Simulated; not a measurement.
# Dielectric response of GaP (110) films, part 4 of 7

How well do thin zincblende GaP (110) films screen a perpendicular field?

Plane-wave DFT, PBE, built-in PAW (the session's first sound run).

So far, gap on the k-mesh (eV): step 2 (relaxing the film, 10 atoms, units 5) 0.972; step 13 (atoms held, 12 atoms, units 6, field -0.05 V/Å) 1.11; step 15 (relaxation, 16 atoms, units 8) 1.10; step 16 (single point on the relaxed film, 16 atoms, units 8) 1.10; step 17 (single point, 16 atoms, units 8, field 0.05 V/Å) 1.07.

### 18. Single point, 16 atoms, units 8, field -0.05 V/Å

The input, input.yaml:

```yaml
crystal:
  lattice:
    - [3.85373196, 0.0, 0.0]
    - [0.0, 5.45, 0.0]
    - [0.0, 0.0, 31.4880618511]
  atoms:
    - { symbol: Ga, position: [0.5, 0.5569301998, 0.2956298514] }
    - { symbol: P, position: [0.0, 0.767795966, 0.2753658891] }
    - { symbol: Ga, position: [0.0, -0.0164902808, 0.3417495368] }
    - { symbol: P, position: [0.5, 0.2366900289, 0.3452733154] }
    - { symbol: Ga, position: [0.5, 0.4878326305, 0.4077191605] }
    - { symbol: P, position: [0.0, 0.7415788354, 0.4058064743] }
    - { symbol: Ga, position: [0.0, -0.0132721787, 0.4682514046] }
    - { symbol: P, position: [0.5, 0.238935184, 0.4694796709] }
    - { symbol: Ga, position: [0.5, 0.4867277928, 0.5317485832] }
    - { symbol: P, position: [0.0, 0.7389351641, 0.5305203411] }
    - { symbol: Ga, position: [0.0, -0.0121674388, 0.5922808324] }
    - { symbol: P, position: [0.5, 0.2415787678, 0.5941935355] }
    - { symbol: Ga, position: [0.5, 0.4835095795, 0.6582504476] }
    - { symbol: P, position: [0.0, 0.7366899137, 0.6547266979] }
    - { symbol: Ga, position: [0.0, 0.0569300318, 0.7043701512] }
    - { symbol: P, position: [0.5, 0.2677958041, 0.7246341081] }
kpoints:
  mp_grid: { grid: [8, 6, 1] }
hamiltonian:
  xc: pbe
scf:
  occupations: { method: fixed }
  convergence: { dr2_threshold: 1.0e-10 }
efield:
  axis: 3
  dipole_correction: true
  ramp_position: 0.97
  ramp_width: 0.06
  amplitude: -0.05
output:
  write_potential: true
  write_density: true
  volumetric_format: npy
```

Run with:

```
$ dft run input.yaml --threads 16 --pin off --max-ram 32768MiB --backend cpu --events-out ev --progress --plain --runs-dir out
```

Numbers of over 12 decimals in the logs are rounded to 6 here.

Output:

```text
[...]
Crystal: 16 atoms, lattice volume = 661.339 Å³
Basis set: ecut = 420 eV, 12975 PW (Γ)
Bands: 88, of which v1, the nominal top of the filled ones, is band 72 counted from 1 (71 counted from 0)
Symmetry: 2 space group operations
k-points: 20 of 48 (time reversal used)
[...]
k-point 0: bands = [... 68 lower, 0.4304, 0.5664, 0.6730, 0.8093, 2.5309, 2.5610, 2.6963, 2.7678, ... 12 higher]
  k-point 1: bands = [... 68 lower, 0.3219, 0.4654, 0.4805, 0.5304, 2.4895, 2.7677, 2.9407, 3.0255, ... 12 higher]
  k-point 2: bands = [... 68 lower, -0.0203, 0.0257, 0.1173, 0.2090, 2.4495, 2.5862, 2.9438, 2.9642, ... 12 higher]
  k-point 19: bands = [... 68 lower, -0.4288, -0.4009, -0.0418, 0.0073, 2.2748, 2.3132, 3.3643, 3.3690, ... 12 higher]
[key lines of the parts left out:]
SCF converged after 15 iterations
Free energy (F): -36314.460475 eV
Fermi energy:    0.809305 eV
Dipole field:    D = -0.023700 V/Å  (p = -0.086618 e·Å, saw-weighted, corrected)
```

It took 15 s on 16 threads of Arm Neoverse V2, shared host; peak memory 4.4 GiB.

The dipole is -0.0866 e·Å, and the gap on the mesh 1.072 eV.

### 19. Response with the atoms held, 16 atoms, units 8

This step: plane-wave DFT, PBE, built-in PAW; response to a field along the normal, atoms held.

Local field over the applied field, running mean. From the potentials at -0.05 and 0.05 V/Å; running mean over 1.927 Å, taken twice. The local field over applied field by z:

z (Å), local field over applied field and a bar:
```
        4      0.999 ##############################
        5      0.990 ##############################
        6      0.933 ############################
        7      0.738 ######################
        8      0.417 ###########
        9      0.161 ###
       10      0.079 
       11      0.084 
       12      0.089 
       13      0.088 
       14      0.090 
       15      0.092 
       16      0.092 
       17      0.091 
       18      0.088 
       19      0.088 
       20      0.089 
       21      0.079 
       22      0.101 #
       23      0.271 ######
       24      0.588 #################
       25      0.859 #########################
       26      0.973 #############################
       27      0.996 ##############################
```

The induced dipole is that of a conductor 14.93 Å thick.

### 20. Relaxing in the field, 16 atoms, units 8, field 0.05 V/Å

This step: plane-wave DFT, PBE, built-in PAW.

The same pair of relaxations in the field for this thickness.

input.yaml, as its differences from that of step 18:

```diff
@@ -34,3 +34,6 @@
   ramp_width: 0.06
-  amplitude: -0.05
+  amplitude: 0.05
+relax:
+  f_tol: 0.0006
+  max_steps: 70
 output:
```

Output:

```text
[...]
Crystal: 16 atoms, lattice volume = 661.339 Å³
Basis set: ecut = 420 eV, 12975 PW (Γ), exchange–correlation on 54×80×432 points (8 copies of the dense FFT grid, shifted against one another)
Bands: 88, of which v1, the nominal top of the filled ones, is band 72 counted from 1 (71 counted from 0)
Symmetry: 2 space group operations
k-points: 20 of 48 (time reversal used)
[...]
- { symbol: Ga, position: [0.5, 0.486753, 0.531759] }
    - { symbol: P, position: [0.0, 0.738959, 0.530507] }
    - { symbol: Ga, position: [0.0, -0.012117, 0.592295] }
    - { symbol: P, position: [0.5, 0.241630, 0.594176] }
    - { symbol: Ga, position: [0.5, 0.483565, 0.658266] }
    - { symbol: P, position: [0.0, 0.736780, 0.654719] }
    - { symbol: Ga, position: [0.0, 0.057079, 0.704383] }
    - { symbol: P, position: [0.5, 0.267973, 0.724624] }
[key lines of the parts left out:]
SCF converged after 8 iterations
Free energy (F): -36314.460486 eV
Fermi energy:    0.808662 eV
Dipole field:    D = 0.024090 V/Å  (p = 0.088045 e·Å, saw-weighted, corrected)
```

It took 35 s on 16 threads; peak memory 4.3 GiB.

No atom moved by 0.005 Å in the relaxation.

The relaxation took 4 steps and lowered the energy by 3.6e-5 eV; the largest force on the free atoms ends at 4.3e-4 eV/Å.

The dipole is 0.0880 e·Å, and the gap on the mesh 1.076 eV.

### 21. Field on, atoms free, 16 atoms, units 8, field -0.05 V/Å

The opposite sign, again from the field-free geometry; the difference of the two cancels what relaxes without a field.

input.yaml, as its differences from that of step 20:

```diff
@@ -34,3 +34,3 @@
   ramp_width: 0.06
-  amplitude: 0.05
+  amplitude: -0.05
 relax:
```

Output:

```text
[...]
Crystal: 16 atoms, lattice volume = 661.339 Å³
Basis set: ecut = 420 eV, 12975 PW (Γ), exchange–correlation on 54×80×432 points (8 copies of the dense FFT grid, shifted against one another)
Bands: 88, of which v1, the nominal top of the filled ones, is band 72 counted from 1 (71 counted from 0)
Symmetry: 2 space group operations
k-points: 20 of 48 (time reversal used)
[...]
- { symbol: Ga, position: [0.5, 0.486719, 0.531738] }
    - { symbol: P, position: [0.0, 0.738929, 0.530534] }
    - { symbol: Ga, position: [0.0, -0.012207, 0.592268] }
    - { symbol: P, position: [0.5, 0.241531, 0.594211] }
    - { symbol: Ga, position: [0.5, 0.483444, 0.658239] }
    - { symbol: P, position: [0.0, 0.736603, 0.654738] }
    - { symbol: Ga, position: [0.0, 0.056755, 0.704354] }
    - { symbol: P, position: [0.5, 0.267595, 0.724647] }
[key lines of the parts left out:]
SCF converged after 8 iterations
Free energy (F): -36314.460486 eV
Fermi energy:    0.808641 eV
Dipole field:    D = -0.024093 V/Å  (p = -0.088055 e·Å, saw-weighted, corrected)
```

It took 28 s on 16 threads; peak memory 4.3 GiB; 7.3 min of CPU time.

Hardly anything moved in the relaxation; the energy changed by under 0.2 meV an atom.

The relaxation took 3 steps and lowered the energy by 3.6e-5 eV; the largest force on the free atoms ends at 2.3e-4 eV/Å.

The dipole is -0.0881 e·Å, and the gap on the mesh 1.076 eV.

### 22. Response with the atoms relaxed, 16 atoms, units 8

This step: plane-wave DFT, PBE, built-in PAW; response to a field along the normal, atoms relaxed.

Local field over the applied field, running mean. From the potentials at -0.05 and 0.05 V/Å; running mean over 1.927 Å, taken twice. The local field over applied field by z:

| z (Å) | local field over applied field |
| --- | --- |
| 4.0 | 0.999 |
| 4.5 | 0.996 |
| 5.0 | 0.990 |
| 5.5 | 0.972 |
| 6.0 | 0.929 |
| 6.5 | 0.848 |
| 7.0 | 0.734 |
| 7.5 | 0.588 |
| 8.0 | 0.427 |
| 8.5 | 0.278 |
| 9.0 | 0.150 |
| 9.5 | 0.0694 |
| 10.0 | 0.0411 |
| 10.5 | 0.0428 |
| 11.0 | 0.0609 |
| 11.5 | 0.0783 |
| 12.0 | 0.0826 |
| 12.5 | 0.0842 |
| 13.0 | 0.0793 |
| 13.5 | 0.0707 |
| 14.0 | 0.0699 |
| 14.5 | 0.0710 |
| 15.0 | 0.0758 |
| 15.5 | 0.0796 |
| 16.0 | 0.0797 |
| 16.5 | 0.0760 |
| 17.0 | 0.0712 |
| 17.5 | 0.0701 |
| 18.0 | 0.0712 |
| 18.5 | 0.0801 |
| 19.0 | 0.0848 |
| 19.5 | 0.0830 |
| 20.0 | 0.0780 |
| 20.5 | 0.0602 |
| 21.0 | 0.0422 |
| 21.5 | 0.0409 |
| 22.0 | 0.0699 |
| 22.5 | 0.152 |
| 23.0 | 0.281 |
| 23.5 | 0.431 |
| 24.0 | 0.592 |
| 24.5 | 0.737 |
| 25.0 | 0.851 |
| 25.5 | 0.931 |
| 26.0 | 0.972 |
| 26.5 | 0.990 |
| 27.0 | 0.996 |

The induced dipole is that of a conductor 15.17 Å thick.

### 23. Relaxing the film, 18 atoms, units 9

This step: plane-wave DFT, PBE, built-in PAW.

System of this step: GaP (110), 9 units. The cell holds 18 atoms: 9 Ga and 9 P. Cell: a = 3.854 Å, b = 5.450 Å, c = 33.415 Å, α = 90.0°, β = 90.0°, γ = 90.0°. It derives from GaP (zincblende GaP). Vacuum lies along c.

The next thickness, treated alike, so that differences show the interior and the faces cancel.

The input, input.yaml:

```yaml
crystal:
  lattice:
    - [3.85373196, 0.0, 0.0]
    - [0.0, 5.45, 0.0]
    - [0.0, 0.0, 33.4149278299]
  atoms:
    - { symbol: Ga, position: [0.5, 0.5, 0.2693406984] }
    - { symbol: P, position: [0.0, 0.75, 0.2693406984] }
    - { symbol: Ga, position: [0.0, 0.0, 0.3270055238] }
    - { symbol: P, position: [0.5, 0.25, 0.3270055238] }
    - { symbol: Ga, position: [0.5, 0.5, 0.3846703492] }
    - { symbol: P, position: [0.0, 0.75, 0.3846703492] }
    - { symbol: Ga, position: [0.0, 0.0, 0.4423351746] }
    - { symbol: P, position: [0.5, 0.25, 0.4423351746] }
    - { symbol: Ga, position: [0.5, 0.5, 0.5] }
    - { symbol: P, position: [0.0, 0.75, 0.5] }
    - { symbol: Ga, position: [0.0, 0.0, 0.5576648254] }
    - { symbol: P, position: [0.5, 0.25, 0.5576648254] }
    - { symbol: Ga, position: [0.5, 0.5, 0.6153296508] }
    - { symbol: P, position: [0.0, 0.75, 0.6153296508] }
    - { symbol: Ga, position: [0.0, 0.0, 0.6729944762] }
    - { symbol: P, position: [0.5, 0.25, 0.6729944762] }
    - { symbol: Ga, position: [0.5, 0.5, 0.7306593016] }
    - { symbol: P, position: [0.0, 0.75, 0.7306593016] }
kpoints:
  mp_grid: { grid: [8, 6, 1] }
hamiltonian:
  xc: pbe
scf:
  occupations: { method: fixed }
  convergence: { dr2_threshold: 1.0e-09 }
efield:
  axis: 3
  dipole_correction: true
  ramp_position: 0.97
  ramp_width: 0.06
relax:
  f_tol: 0.003
  max_steps: 100
output:
  write_potential: true
  write_density: true
  volumetric_format: npy
```

Output:

```text
[...]
Crystal: 18 atoms, lattice volume = 701.808 Å³
Basis set: ecut = 420 eV, 13733 PW (Γ), exchange–correlation on 54×80×450 points (8 copies of the dense FFT grid, shifted against one another)
Bands: 99, of which v1, the nominal top of the filled ones, is band 81 counted from 1 (80 counted from 0)
Symmetry: 2 space group operations
[...]
- { symbol: Ga, position: [0.0, -0.012406, 0.558913] }
    - { symbol: P, position: [0.5, 0.239906, 0.558304] }
    - { symbol: Ga, position: [0.5, 0.489187, 0.616407] }
    - { symbol: P, position: [0.0, 0.742964, 0.617915] }
    - { symbol: Ga, position: [0.0, -0.015290, 0.678319] }
    - { symbol: P, position: [0.5, 0.237940, 0.675182] }
    - { symbol: Ga, position: [0.5, 0.558244, 0.721919] }
    - { symbol: P, position: [0.0, 0.769323, 0.740918] }
[key lines of the parts left out:]
SCF converged after 6 iterations
Free energy (F): -40854.011062 eV
Fermi energy:    1.175565 eV
Dipole field:    D = 0.000007 V/Å  (p = 0.000029 e·Å, saw-weighted, corrected)
Work function:   Φ+ = 5.2265 eV   Φ− = 5.2267 eV
```

The job ended after 78 s (16 threads; peak memory 5.2 GiB; 20 min of CPU time).

Relaxation path:

| step | energy less that of the first step (eV) | largest force component (eV/Å) |
| --- | --- | --- |
| 1 | 0.0000 | 1.4910 |
| 2 | -1.0081 | 0.8328 |
| 3 | -1.3681 | 0.2560 |
| 4 | -1.3563 | 0.4851 |
| 5 | -1.4063 | 0.0427 |
| 6 | -1.4068 | 0.0059 |
| 7 | -1.4069 | 0.0010 |

Relaxation step 4 was tried and not accepted.

The run keeps the 2 symmetry operations that it works with, so distortions that break them were not tested.

The atoms that moved most (Å):

| atom | dx | dy | dz | length |
| --- | --- | --- | --- | --- |
| Ga1 | 0.000 | 0.317 | 0.292 | 0.431 |
| Ga17 | 0.000 | 0.317 | -0.292 | 0.431 |
| P2 | 0.000 | 0.105 | -0.343 | 0.359 |
| P18 | 0.000 | 0.105 | 0.343 | 0.359 |
| Ga15 | 0.000 | -0.083 | 0.178 | 0.196 |
| Ga3 | 0.000 | -0.083 | -0.178 | 0.196 |
| P16 | 0.000 | -0.066 | 0.073 | 0.098 |
| P4 | 0.000 | -0.066 | -0.073 | 0.098 |

The relaxation took 7 steps and lowered the energy by 1.4 eV; the largest force on the free atoms ends at 0.0010 eV/Å.

The gap is 1.07 eV, with the valence edge 5.23 eV and the conduction edge 4.16 eV under the upper vacuum level.

### 24. The relaxed film, single point, 18 atoms, units 9

The next thickness, treated alike, so that differences show the interior and the faces cancel.

The input, input.yaml:

```yaml
crystal:
  lattice:
    - [3.85373196, 0.0, 0.0]
    - [0.0, 5.45, 0.0]
    - [0.0, 0.0, 33.4149278299]
  atoms:
    - { symbol: Ga, position: [0.5, 0.5582437676, 0.2780807057] }
    - { symbol: P, position: [0.0, 0.7693235946, 0.2590815865] }
    - { symbol: Ga, position: [0.0, -0.0152898368, 0.3216812345] }
    - { symbol: P, position: [0.5, 0.2379400884, 0.3248176644] }
    - { symbol: Ga, position: [0.5, 0.4891868748, 0.3835933477] }
    - { symbol: P, position: [0.0, 0.7429643004, 0.3820853403] }
    - { symbol: Ga, position: [0.0, -0.0124060896, 0.4410872911] }
    - { symbol: P, position: [0.5, 0.2399059041, 0.4416963699] }
    - { symbol: Ga, position: [0.5, 0.4891197157, 0.4999999955] }
    - { symbol: P, position: [0.0, 0.7411440782, 0.500000005] }
    - { symbol: Ga, position: [0.0, -0.0124061399, 0.5589126992] }
    - { symbol: P, position: [0.5, 0.2399058591, 0.5583036401] }
    - { symbol: Ga, position: [0.5, 0.4891867745, 0.6164066464] }
    - { symbol: P, position: [0.0, 0.7429642048, 0.6179146683] }
    - { symbol: Ga, position: [0.0, -0.0152899983, 0.6783187543] }
    - { symbol: P, position: [0.5, 0.2379399431, 0.675182346] }
    - { symbol: Ga, position: [0.5, 0.5582435656, 0.7219192947] }
    - { symbol: P, position: [0.0, 0.7693233939, 0.7409184104] }
kpoints:
  mp_grid: { grid: [8, 6, 1] }
hamiltonian:
  xc: pbe
scf:
  occupations: { method: fixed }
  convergence: { dr2_threshold: 1.0e-09 }
efield:
  axis: 3
  dipole_correction: true
  ramp_position: 0.97
  ramp_width: 0.06
output:
  eigenvalues: true
  write_potential: true
  write_density: true
  volumetric_format: npy
```

Output:

```text
[...]
Crystal: 18 atoms, lattice volume = 701.808 Å³
Basis set: ecut = 420 eV, 13733 PW (Γ)
Bands: 99, of which v1, the nominal top of the filled ones, is band 81 counted from 1 (80 counted from 0)
Symmetry: 2 space group operations
k-points: 20 of 48 (time reversal used)
[...]
k-point 0: bands = [... 77 lower, 0.8492, 0.9720, 1.0714, 1.1756, 2.8182, 2.9655, 3.0937, 3.1799, ... 14 higher]
  k-point 1: bands = [... 77 lower, 0.7350, 0.8484, 0.8636, 0.8892, 2.8357, 3.1075, 3.3232, 3.3748, ... 14 higher]
  k-point 2: bands = [... 77 lower, 0.3567, 0.3716, 0.5090, 0.5542, 2.7996, 3.0032, 3.1975, 3.2456, ... 14 higher]
  k-point 19: bands = [... 77 lower, -0.1379, -0.0576, 0.3217, 0.4125, 2.4974, 2.9306, 3.1761, 4.0318, ... 14 higher]
[key lines of the parts left out:]
SCF converged after 12 iterations
Free energy (F): -40854.011176 eV
Fermi energy:    1.175569 eV
Dipole field:    D = -0.000002 V/Å  (p = -0.000006 e·Å, saw-weighted, corrected)
Work function:   Φ+ = 5.2266 eV   Φ− = 5.2265 eV
```

Run time: 18 s. Hardware: 16 threads; peak memory 5.1 GiB; 4.6 min of CPU time.

The gap is 1.07 eV, with the valence edge 5.23 eV and the conduction edge 4.16 eV under the upper vacuum level.

### 25. Single point, 18 atoms, units 9, field 0.05 V/Å

input.yaml, as its differences from that of step 24:

```diff
@@ -30,3 +30,3 @@
   occupations: { method: fixed }
-  convergence: { dr2_threshold: 1.0e-09 }
+  convergence: { dr2_threshold: 1.0e-10 }
 efield:
@@ -36,4 +36,4 @@
   ramp_width: 0.06
+  amplitude: 0.05
 output:
-  eigenvalues: true
   write_potential: true
```

Output:

```text
[...]
Crystal: 18 atoms, lattice volume = 701.808 Å³
Basis set: ecut = 420 eV, 13733 PW (Γ)
Bands: 99, of which v1, the nominal top of the filled ones, is band 81 counted from 1 (80 counted from 0)
Symmetry: 2 space group operations
k-points: 20 of 48 (time reversal used)
[...]
k-point 0: bands = [... 77 lower, 0.8486, 0.9733, 1.0698, 1.1783, 2.8168, 2.9617, 3.0960, 3.1795, ... 14 higher]
  k-point 1: bands = [... 77 lower, 0.7340, 0.8430, 0.8653, 0.8964, 2.8338, 3.1081, 3.3129, 3.3838, ... 14 higher]
  k-point 2: bands = [... 77 lower, 0.3367, 0.3930, 0.4986, 0.5649, 2.7960, 3.0061, 3.1954, 3.2458, ... 14 higher]
  k-point 19: bands = [... 77 lower, -0.1407, -0.0549, 0.3152, 0.4198, 2.4955, 2.9319, 3.1757, 4.0314, ... 14 higher]
[key lines of the parts left out:]
SCF converged after 15 iterations
Free energy (F): -40854.013598 eV
Fermi energy:    1.178337 eV
Dipole field:    D = 0.024981 V/Å  (p = 0.096886 e·Å, saw-weighted, corrected)
```

The job ended after 20 s (16 threads; peak memory 5.2 GiB; 5.2 min of CPU time).

The dipole is 0.0969 e·Å, and the gap on the mesh 1.050 eV.

### 26. Single point, 18 atoms, units 9, field -0.05 V/Å

input.yaml, as its differences from that of step 25:

```diff
@@ -36,3 +36,3 @@
   ramp_width: 0.06
-  amplitude: 0.05
+  amplitude: -0.05
 output:
```

Output:

```text
[...]
Crystal: 18 atoms, lattice volume = 701.808 Å³
Basis set: ecut = 420 eV, 13733 PW (Γ)
Bands: 99, of which v1, the nominal top of the filled ones, is band 81 counted from 1 (80 counted from 0)
Symmetry: 2 space group operations
k-points: 20 of 48 (time reversal used)
[...]
k-point 0: bands = [... 77 lower, 0.8486, 0.9733, 1.0698, 1.1783, 2.8168, 2.9617, 3.0960, 3.1795, ... 14 higher]
  k-point 1: bands = [... 77 lower, 0.7340, 0.8430, 0.8653, 0.8964, 2.8338, 3.1081, 3.3129, 3.3837, ... 14 higher]
  k-point 2: bands = [... 77 lower, 0.3367, 0.3930, 0.4986, 0.5649, 2.7960, 3.0061, 3.1954, 3.2458, ... 14 higher]
  k-point 19: bands = [... 77 lower, -0.1407, -0.0549, 0.3152, 0.4198, 2.4955, 2.9319, 3.1757, 4.0314, ... 14 higher]
[key lines of the parts left out:]
SCF converged after 15 iterations
Free energy (F): -40854.013598 eV
Fermi energy:    1.178336 eV
Dipole field:    D = -0.024981 V/Å  (p = -0.096887 e·Å, saw-weighted, corrected)
```

Elapsed: 20 s, on 16 threads; peak memory 5.2 GiB; 5.1 min of CPU time.

The dipole is -0.0969 e·Å, and the gap on the mesh 1.050 eV.

### 27. Response with the atoms held, 18 atoms, units 9

This step: plane-wave DFT, PBE, built-in PAW; response to a field along the normal, atoms held.

Local field over the applied field, running mean. From the potentials at -0.05 and 0.05 V/Å; running mean over 1.927 Å, taken twice. Table of local field over applied field by z:

| z (Å) | local field over applied field |
| --- | --- |
| 4 | 0.999 |
| 5 | 0.989 |
| 6 | 0.932 |
| 7 | 0.734 |
| 8 | 0.412 |
| 9 | 0.159 |
| 10 | 0.0791 |
| 11 | 0.0850 |
| 12 | 0.0893 |
| 13 | 0.0881 |
| 14 | 0.0902 |
| 15 | 0.0924 |
| 16 | 0.0924 |
| 17 | 0.0923 |
| 18 | 0.0926 |
| 19 | 0.0914 |
| 20 | 0.0885 |
| 21 | 0.0887 |
| 22 | 0.0886 |
| 23 | 0.0785 |
| 24 | 0.106 |
| 25 | 0.287 |
| 26 | 0.607 |
| 27 | 0.871 |
| 28 | 0.976 |
| 29 | 0.997 |

The induced dipole is that of a conductor 16.69 Å thick.

(Continued in part 5 of 7.)

[Logs are printed without paths, hosts, clocks, repeated set-up lines and the standing remarks that a program may print on its own settings, such as how far it seeks lower states.]

[Hosts, paths, dates, database ids (printed as entryN), source tags and the programs' standing remarks are cut or masked in the printed files.]

[Maps of the electrostatic potential energy from the program leave out the sawtooth potential of an applied field or a dipole correction, so their vacuum need not be flat; planar profiles and work functions include it.]
